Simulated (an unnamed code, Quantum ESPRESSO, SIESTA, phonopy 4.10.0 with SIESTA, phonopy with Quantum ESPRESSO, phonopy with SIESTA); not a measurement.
# LiMo (Pm-3m): zone-centre modes from displaced atoms, part 2 of 2

Wanted: relaxed cell and Γ modes of LiMo (Pm-3m), from more than one program.

Quantum ESPRESSO 7.5; DFT PBEsol, scalar-relativistic, plane waves, PseudoDojo norm-conserving pseudopotentials (first level; the others are named where they enter).

So far, highest optical zone-centre mode (no LO-TO term) (cm⁻¹): step 5 (force constants by phonopy, Quantum ESPRESSO PBEsol (own …) 532.

The structure was built from a prototype and need not be the compound's stable phase.

**7. From forces to phonons, SIESTA PBEsol SZP**

Level of this step: DFT PBEsol, numerical atomic orbitals (SZP), PseudoDojo norm-conserving pseudopotentials converted to PSML (phonopy 4.10.0 with SIESTA).

Contents of phonons.py:

```python
import numpy as np
import phonopy

ph = phonopy.load('phonopy_disp.yaml', produce_fc=False, is_nac=False)
f = np.load('forces.npy')
ph.forces = f - f.mean(axis=1, keepdims=True)
ph.produce_force_constants()
ph.symmetrize_force_constants()
ph.run_qpoints([[0, 0, 0]])
print('THz', np.round(ph.qpoints.frequencies[0], 3))
ph.set_irreps([0, 0, 0], degeneracy_tolerance=0.05)
ph.show_irreps()
```

The run is started by

```
$ python phonons.py
```

What it wrote:

```text
THz [-0.    0.    0.   16.41 16.41 16.41]

-------------------------------
  Irreducible representations
-------------------------------
q-point: [0. 0. 0.]
Point group: m-3m
Point group at q-point: m-3m

Original rotation matrices:

     1         2         3         4         5         6
 --------  --------  --------  --------  --------  --------
  1  0  0  -1  0  0   0 -1  0   0  1  0  -1  0  0   1  0  0
  0  1  0   0 -1  0   1  0  0  -1  0  0   0 -1  0   0  1  0
  0  0  1   0  0 -1   0  0  1   0  0 -1   0  0  1   0  0 -1

     7         8         9        10        11        12
 --------  --------  --------  --------  --------  --------
  0  1  0   0 -1  0   1  0  0  -1  0  0   0 -1  0   0  1  0
 -1  0  0   1  0  0   0 -1  0   0  1  0  -1  0  0   1  0  0
  0  0  1   0  0 -1   0  0 -1   0  0  1   0  0 -1   0  0  1

    13        14        15        16        17        18
 --------  --------  --------  --------  --------  --------
 -1  0  0   1  0  0   0  1  0   0 -1  0   0  0  1   0  0 -1
  0  1  0   0 -1  0   1  0  0  -1  0  0   1  0  0  -1  0  0
  0  0 -1   0  0  1   0  0 -1   0  0  1   0  1  0   0 -1  0

    19        20        21        22        23        24
 --------  --------  --------  --------  --------  --------
  0  0  1   0  0 -1   0  0  1   0  0 -1   0  0  1   0  0 -1
  0 -1  0   0  1  0  -1  0  0   1  0  0   0  1  0   0 -1  0
  1  0  0  -1  0  0   0 -1  0   0  1  0  -1  0  0   1  0  0

    25        26        27        28        29        30
 --------  --------  --------  --------  --------  --------
  0  0 -1   0  0  1   0  0 -1   0  0  1   0  0 -1   0  0  1
  1  0  0  -1  0  0   0 -1  0   0  1  0  -1  0  0   1  0  0
  0 -1  0   0  1  0  -1  0  0   1  0  0   0  1  0   0 -1  0

    31        32        33        34        35        36
 --------  --------  --------  --------  --------  --------
  0  0 -1   0  0  1   0  1  0   0 -1  0   1  0  0  -1  0  0
[...]
37        38        39        40        41        42
 --------  --------  --------  --------  --------  --------
[...]
43        44        45        46        47        48
 --------  --------  --------  --------  --------  --------
[...]
Transformation matrix:

 1.000  0.000  0.000
 0.000  1.000  0.000
 0.000  0.000  1.000

Rotation matrices after transformation matrix:

     E         i        C4        S4       C4^2       sgh
 --------  --------  --------  --------  --------  --------
[...]
C4        S4       C4^2       sgh       C2        sgd
 --------  --------  --------  --------  --------  --------
[...]
C4^2       sgh       C2        sgd       C3        S6
 --------  --------  --------  --------  --------  --------
[...]
C2        sgd       C3        S6        C4        S4
 --------  --------  --------  --------  --------  --------
[...]
C3        S6        C2        sgd       C3        S6
 --------  --------  --------  --------  --------  --------
[...]
C4        S4        C3        S6        C4        S4
 --------  --------  --------  --------  --------  --------
[...]
0  1  0   0 -1  0   0  0  1   0  0 -1   0  0  1   0  0 -1
  1  0  0  -1  0  0   1  0  0  -1  0  0   0 -1  0   0  1  0

    C3        S6        C2        sgd       C3        S6
 --------  --------  --------  --------  --------  --------
  0 -1  0   0  1  0  -1  0  0   1  0  0   0 -1  0   0  1  0
  0  0  1   0  0 -1   0  0  1   0  0 -1   0  0 -1   0  0  1
 -1  0  0   1  0  0   0  1  0   0 -1  0   1  0  0  -1  0  0

    C2        sgd       C3        S6        C4        S4
 --------  --------  --------  --------  --------  --------
 -1  0  0   1  0  0   0  1  0   0 -1  0   1  0  0  -1  0  0
  0  0 -1   0  0  1   0  0 -1   0  0  1   0  0 -1   0  0  1
  0 -1  0   0  1  0  -1  0  0   1  0  0   0  1  0   0 -1  0

Character table:

  1 (  -0.000): T1u
    ( 3,   0.0) ( 3, 180.0) ( 1,   0.0) ( 1, 180.0) ( 1, 180.0) ( 1,   0.0)
    ( 1,   0.0) ( 1, 180.0) ( 1, 180.0) ( 1,   0.0) ( 1, 180.0) ( 1,   0.0)
    ( 1, 180.0) ( 1,   0.0) ( 1, 180.0) ( 1,   0.0) ( 0,   0.0) ( 0,   0.0)
    ( 1, 180.0) ( 1,   0.0) ( 0,   0.0) ( 0,   0.0) ( 1,   0.0) ( 1, 180.0)
    ( 0,   0.0) ( 0,   0.0) ( 1, 180.0) ( 1,   0.0) ( 0,   0.0) ( 0,   0.0)
    ( 1,   0.0) ( 1, 180.0) ( 0,   0.0) ( 0,   0.0) ( 1,   0.0) ( 1, 180.0)
    ( 0,   0.0) ( 0,   0.0) ( 1, 180.0) ( 1,   0.0) ( 0,   0.0) ( 0,   0.0)
    ( 1, 180.0) ( 1,   0.0) ( 0,   0.0) ( 0,   0.0) ( 1,   0.0) ( 1, 180.0)

  4 (  16.410): T1u
    ( 3,   0.0) ( 3, 180.0) ( 1,   0.0) ( 1, 180.0) ( 1, 180.0) ( 1,   0.0)
    ( 1,   0.0) ( 1, 180.0) ( 1, 180.0) ( 1,   0.0) ( 1, 180.0) ( 1,   0.0)
    ( 1, 180.0) ( 1,   0.0) ( 1, 180.0) ( 1,   0.0) ( 0,   0.0) ( 0,   0.0)
    ( 1, 180.0) ( 1,   0.0) ( 0,   0.0) ( 0,   0.0) ( 1,   0.0) ( 1, 180.0)
    ( 0,   0.0) ( 0,   0.0) ( 1, 180.0) ( 1,   0.0) ( 0,   0.0) ( 0,   0.0)
    ( 1,   0.0) ( 1, 180.0) ( 0,   0.0) ( 0,   0.0) ( 1,   0.0) ( 1, 180.0)
    ( 0,   0.0) ( 0,   0.0) ( 1, 180.0) ( 1,   0.0) ( 0,   0.0) ( 0,   0.0)
    ( 1, 180.0) ( 1,   0.0) ( 0,   0.0) ( 0,   0.0) ( 1,   0.0) ( 1, 180.0)
```

Numbers from this step:

- highest optical zone-centre mode (no LO-TO term): 547.4 cm⁻¹
- lowest optical zone-centre mode: 547.4 cm⁻¹

No LO-TO term; unit eigenvectors of the mass-weighted matrix. Modes at Γ, with each element's share of the kinetic energy:

```tsv
mode	frequency (cm⁻¹)	symmetry	Li %	Mo %
1	0.0	T1u	7	93
2	0.0	T1u	7	93
3	0.0	T1u	7	93
4	547.4	T1u	93	7
5	547.4	T1u	93	7
6	547.4	T1u	93	7
```

The highest optical mode goes from 532 cm⁻¹ in the first level to 547 cm⁻¹ in the same cell.

**8. Side by side: Quantum ESPRESSO PBEsol PseudoDojo 72 (own cell) and SIESTA PBEsol SZP**

Both runs label their modes, so like is set beside like.

The SIESTA run has an energy shift of 0.002 Ry.

Worked out from the results:

```
root-mean-square difference : 15.03 cm⁻¹
largest difference          : 15.03 cm⁻¹
```

Optical modes, paired by symmetry label. Frequencies side by side, by row:

```tsv
q (reciprocal lattice)	mode	Quantum ESPRESSO PBEsol PseudoDojo 72 (own cell) (cm⁻¹)	SIESTA PBEsol SZP (cm⁻¹)
0 0 0	4	532.4	547.4
0 0 0	5	532.4	547.4
0 0 0	6	532.4	547.4
```

The largest difference on the solved modes is 15.0 cm⁻¹, 2.8 % of the first level's highest frequency, on a mode that goes from 532 to 547 cm⁻¹.

**9. Forces on displaced atoms, SIESTA PBEsol DZP**

Strictly confined atomic orbitals (DZP) keep the basis small; forces then carry an error of the basis and a ripple from the real-space grid.

This step: DFT PBEsol, numerical atomic orbitals (DZP), PseudoDojo norm-conserving pseudopotentials converted to PSML (SIESTA 5.4.2).

Contents of forces.py:

```python
import os
import numpy as np
from ase.io import read, write
from ase.units import Rydberg
from ase.calculators.siesta import Siesta
from ase.calculators.siesta.parameters import Species
from glob import glob

def calculator(label):
    return Siesta(label='siesta', directory=label, command='mpirun -n 2 siesta < PREFIX.fdf > PREFIX.out', xc='PBEsol', basis_set='DZP',
                  energy_shift=0.005 * Rydberg, mesh_cutoff=800 * Rydberg, spin='non-polarized', pseudo_path=os.path.abspath('pseudo'), symlink_pseudos=True,
                  species=[Species(symbol=e, basis_set='DZP', pseudopotential=e + '.psml') for e in ['Li', 'Mo']],
                  fdf_arguments={'kgrid.MonkhorstPack': ['14 0 0 0.0', '0 14 0 0.0', '0 0 14 0.0'], 'SCF.DM.Tolerance': 1e-6, 'MaxSCFIterations': 200, 'SCF.MustConverge': True,
                                 'ElectronicTemperature': '0.1 eV', 'SCF.Mixer.Weight': 0.2, 'SCF.Mixer.History': 8, 'Diag.ParallelOverK': True, 'PAO.Polarization.NonPerturbative': True,
                                 'Grid.CellSampling': ['0.5 0.5 0.0', '0.5 0.0 0.5', '0.0 0.5 0.5']})

forces = []
for name in sorted(glob('POSCAR-*')):
    atoms = read(name, format='vasp')
    atoms.calc = calculator(name.replace('POSCAR', 'disp'))
    forces.append(atoms.get_forces())
    print(name, 'energy', round(atoms.get_potential_energy(), 6), 'eV  largest force', round(float(abs(forces[-1]).max()), 5), 'eV/A', flush=True)
np.save('forces.npy', np.array(forces))
```

Contents of POSCAR:

```
Li Mo
 1.0000000000000000
     2.9574436999999998    0.0000000000000000    0.0000000000000000
     0.0000000000000000    2.9574436999999998    0.0000000000000000
     0.0000000000000000    0.0000000000000000    2.9574436999999998
 Li  Mo 
   1   1
Direct
  0.0000000000000000  0.0000000000000000  0.0000000000000000
  0.4999999999999999  0.4999999999999999  0.4999999999999999
```

Contents of displace.py:

```python
import phonopy
from phonopy.interface.calculator import read_crystal_structure, write_supercells_with_displacements

cell, info = read_crystal_structure('POSCAR', interface_mode='vasp')
ph = phonopy.Phonopy(cell, supercell_matrix=[1, 1, 1], primitive_matrix='P')
ph.generate_displacements(distance=0.01)
write_supercells_with_displacements('vasp', ph.supercell, ph.supercells_with_displacements)
ph.save('phonopy_disp.yaml')
print(len(ph.supercells_with_displacements), 'displaced supercells of', len(ph.supercell), 'atoms')
```

The run is started by

```
$ python displace.py
$ python forces.py
```

What it wrote:

```text
POSCAR-001 energy -2104.457777 eV  largest force 0.07052 eV/A
POSCAR-002 energy -2104.457785 eV  largest force 0.07043 eV/A
```

Worked out from the results:

```yaml
net_force_left_over_by_displaced_cell: 9.00e-5, 7.80e-4 eV/Å
```

The largest force component is 0.071 eV/Å.

**10. Force constants by phonopy, SIESTA PBEsol DZP**

phonons.py is that of step 7.

The run is started by

```
$ python phonons.py
```

What it wrote:

```text
THz [-0.    -0.    -0.    16.287 16.287 16.287]

-------------------------------
  Irreducible representations
-------------------------------
q-point: [0. 0. 0.]
Point group: m-3m
Point group at q-point: m-3m

Original rotation matrices:

     1         2         3         4         5         6
 --------  --------  --------  --------  --------  --------
  1  0  0  -1  0  0   0 -1  0   0  1  0  -1  0  0   1  0  0
  0  1  0   0 -1  0   1  0  0  -1  0  0   0 -1  0   0  1  0
  0  0  1   0  0 -1   0  0  1   0  0 -1   0  0  1   0  0 -1

     7         8         9        10        11        12
 --------  --------  --------  --------  --------  --------
[...]
13        14        15        16        17        18
 --------  --------  --------  --------  --------  --------
[...]
37        38        39        40        41        42
[...]
43        44        45        46        47        48
[...]
Transformation matrix:

 1.000  0.000  0.000
 0.000  1.000  0.000
 0.000  0.000  1.000

[...]
C4        S4       C4^2       sgh       C2        sgd
[...]
C4^2       sgh       C2        sgd       C3        S6
[...]
C2        sgd       C3        S6        C4        S4
[...]
C3        S6        C2        sgd       C3        S6
[...]
C4        S4        C3        S6        C4        S4
[...]
C3        S6        C2        sgd       C3        S6
 --------  --------  --------  --------  --------  --------
[...]
C2        sgd       C3        S6        C4        S4
 --------  --------  --------  --------  --------  --------
[...]
0  0 -1   0  0  1   0  0 -1   0  0  1   0  0 -1   0  0  1
  0 -1  0   0  1  0  -1  0  0   1  0  0   0  1  0   0 -1  0

Character table:

  1 (  -0.000): T1u
    ( 3,   0.0) ( 3, 180.0) ( 1,   0.0) ( 1, 180.0) ( 1, 180.0) ( 1,   0.0)
    ( 1,   0.0) ( 1, 180.0) ( 1, 180.0) ( 1,   0.0) ( 1, 180.0) ( 1,   0.0)
    ( 1, 180.0) ( 1,   0.0) ( 1, 180.0) ( 1,   0.0) ( 0,   0.0) ( 0,   0.0)
[...]
4 (  16.287): T1u
[...]
( 0,   0.0) ( 0,   0.0) ( 1, 180.0) ( 1,   0.0) ( 0,   0.0) ( 0,   0.0)
    ( 1, 180.0) ( 1,   0.0) ( 0,   0.0) ( 0,   0.0) ( 1,   0.0) ( 1, 180.0)
```

Numbers from this step:

| Property | Result |
| --- | --- |
| highest optical zone-centre mode (no LO-TO term) | 543.3 cm⁻¹ |
| lowest optical zone-centre mode | 543.3 cm⁻¹ |

No LO-TO term; unit eigenvectors of the mass-weighted matrix. The modes at Γ (shares of kinetic energy by element, %):

```tsv
mode	frequency (cm⁻¹)	symmetry	Li %	Mo %
1	0.0	T1u	7	93
2	0.0	T1u	7	93
3	0.0	T1u	7	93
4	543.3	T1u	93	7
5	543.3	T1u	93	7
6	543.3	T1u	93	7
```

The highest optical mode goes from 532 cm⁻¹ in the first level to 543 cm⁻¹ in the same cell.

**11. Side by side: Quantum ESPRESSO PBEsol PseudoDojo 72 (own cell) and SIESTA PBEsol DZP**

The SIESTA run has an energy shift of 0.005 Ry.

Numbers from this step:

| Property | Result |
| --- | --- |
| root-mean-square difference | 10.93 cm⁻¹ |
| largest difference | 10.93 cm⁻¹ |

Optical modes, paired by symmetry label. Frequencies side by side, by row:

```tsv
q (reciprocal lattice)	mode	Quantum ESPRESSO PBEsol PseudoDojo 72 (own cell) (cm⁻¹)	SIESTA PBEsol DZP (cm⁻¹)
0 0 0	4	532.4	543.3
0 0 0	5	532.4	543.3
0 0 0	6	532.4	543.3
```

The largest difference on the solved modes is 10.9 cm⁻¹, 2.1 % of the first level's highest frequency, on a mode that goes from 532 to 543 cm⁻¹.

**12. All levels side by side**

Results are set side by side.

Optical modes at the zone centre, no LO-TO term. Levels:

```tsv
level	volume (Å³/atom)	highest (cm⁻¹)	median (cm⁻¹)	lowest optical (cm⁻¹)	imaginary modes
Quantum ESPRESSO PBEsol PseudoDojo 72 (own cell)	12.93	532.4	532.4	532.4	0
SIESTA PBEsol SZP	12.93	547.4	547.4	547.4	0
SIESTA PBEsol DZP	12.93	543.3	543.3	543.3	0
```

The highest mode spans 532.4 to 547.4 cm⁻¹ over the rows.

**13. What came out**

```json
{"space group after relaxation": "Pm-3m", "highest and lowest optical mode, Quantum ESPRESSO PBEsol PseudoDojo 72 (own cell)": "532 and 532 cm⁻¹", "highest and lowest optical mode, SIESTA PBEsol SZP": "547 and 547 cm⁻¹", "highest and lowest optical mode, SIESTA PBEsol DZP": "543 and 543 cm⁻¹", "highest optical zone-centre mode (no LO-TO term) (first level)": "532.4 cm⁻¹"}
```

What this shows: With Quantum ESPRESSO PBEsol the optical modes of LiMo at the zone centre lie at 532 cm⁻¹, so it is stable at Γ. In the first level's cell, SIESTA PBEsol DZP misses Quantum ESPRESSO PBEsol PseudoDojo 72 by 2.1 %, and SIESTA PBEsol SZP, the farthest, misses it by 2.8 % of its highest frequency (root mean square). SIESTA PBEsol SZP and SIESTA PBEsol DZP stand 0.77 % apart by the same measure, nearer to each other than either is to the first. No row of the table has an imaginary mode at the zone centre; other wavevectors were not solved. These are harmonic frequencies at zero temperature: anharmonic shifts and linewidths and thermal expansion are left out. In a metal the frequencies hang on the k mesh and the smearing, most of all near Kohn anomalies. The runs are without spin polarisation, although the cell has an odd electron count or an open d or f shell, so a magnetic state was not tested. The unnamed code's run uses PAW files made for PBE under another functional. The structure is a hypothetical one, built on a prototype. The electrons are smeared by 0.1 eV in the forces, which acts like an electron temperature; in a metal or semimetal, modes can move by several per cent with it and with the k mesh.

[Host names and launcher messages were left out of these logs when they were recorded.]

[Logs are printed without paths, hosts, clocks, repeated set-up lines and the standing remarks that a program may print on its own settings, such as how far it seeks lower states.]

[Hosts, paths, dates, database ids (printed as entryN), source tags and the programs' standing remarks are cut or masked in the printed files.]
